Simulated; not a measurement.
## V2N(OH)2 MXene monolayer: dipole of the cell against applied field, fitted and tested on a withheld row

System: V2N(OH)2 MXene monolayer, 2 H, 2 O, 2 V and 1 N in the cell. Cell as run: a = 2.967, b = 2.967, c = 24.264 Å, angles 90.0, 90.0, 120.0°, 7 atoms. From the study “V2N(OH)2 MXene monolayer in a perpendicular field”.

Method: plane-wave DFT, LDA, built-in PAW; response to a field along the normal, atoms held. The program's warnings: vacuum below Fermi, vacuum density over bound and xc potential rough in thin density. There is no gap over 0.03 eV, with or without the field. The first relaxation ran with spin and lost its moment, and the later runs have none; other magnetic states were not tried.

Computed values, one withheld:

```
applied field (V/Å)  dipole of the cell (e·Å)
              -0.25                   -0.1243
              -0.03                   -0.0148
                  0                    0.0000
               0.03                    0.0148
               0.15                         ?
               0.25                    0.1243
```

**Question.** Choose a law, fit it, and give the withheld dipole of the cell (applied field = 0.15 V/Å).

**Law.** In a weak field the induced dipole is proportional to the field, so the points should lie on a straight line whose intercept is the permanent dipole. In symbols, p = c0 + c1 F, with dipole of the cell in e·Å.

**Fit.** Least squares on 5 rows: the means are 0 for F and 0 for the value; the sums about the means are Sxx = 0.1268 and Sxy = 0.063038. So c1 = Sxy/Sxx = 0.497145 and c0 = 0 − c1 × 0 = 0.

```
applied field (V/Å)  computed       fit  computed − fit
              -0.25   -0.1243  -0.12429        -0.00001
              -0.03   -0.0148  -0.01491         0.00011
                  0    0.0000   0.00000         0.00000
               0.03    0.0148   0.01491        -0.00011
               0.25    0.1243   0.12429         0.00001
```

The slope, 0.497 e Å²/V, is the response of the cell; times 14.40 eV Å it is a polarisability volume α of 7.16 Å³. Over the cell's area of 7.625 Å², 4πα/A = 11.8 Å, which in a slab model is d (1 − 1/ε).

**Prediction.** At applied field = 0.15 V/Å the law predicts 0.07457 e·Å. The computed value is 0.0743 e·Å, 0.00027 below the prediction (0.4 % of it). The row lies between fitted rows, so this is an interpolation. The miss is 3.7 times the rms residual of the fit, 0.00007.

Wall times in the study that this comes from, which may hold more runs than are used here (LDA, V2H2NO2, 7 atoms, k-mesh 18×18×1, cutoff 420 eV), all on 4 threads of Arm Neoverse V1, shared host:

| run | runs | wall time |
| --- | --- | --- |
| SCF, bands and DOS | 2 | 33 to 43 s each |
| SCF and bands | 4 | 23 to 25 s each |

[Logs are printed without paths, hosts, clocks, repeated set-up lines and the standing remarks that a program may print on its own settings, such as how far it seeks lower states.]

[Hosts, paths, dates, database ids (printed as entryN), source tags and the programs' standing remarks are cut or masked in the printed files.]

[Maps of the electrostatic potential energy from the program leave out the sawtooth potential of an applied field or a dipole correction, so their vacuum need not be flat; planar profiles and work functions include it.]
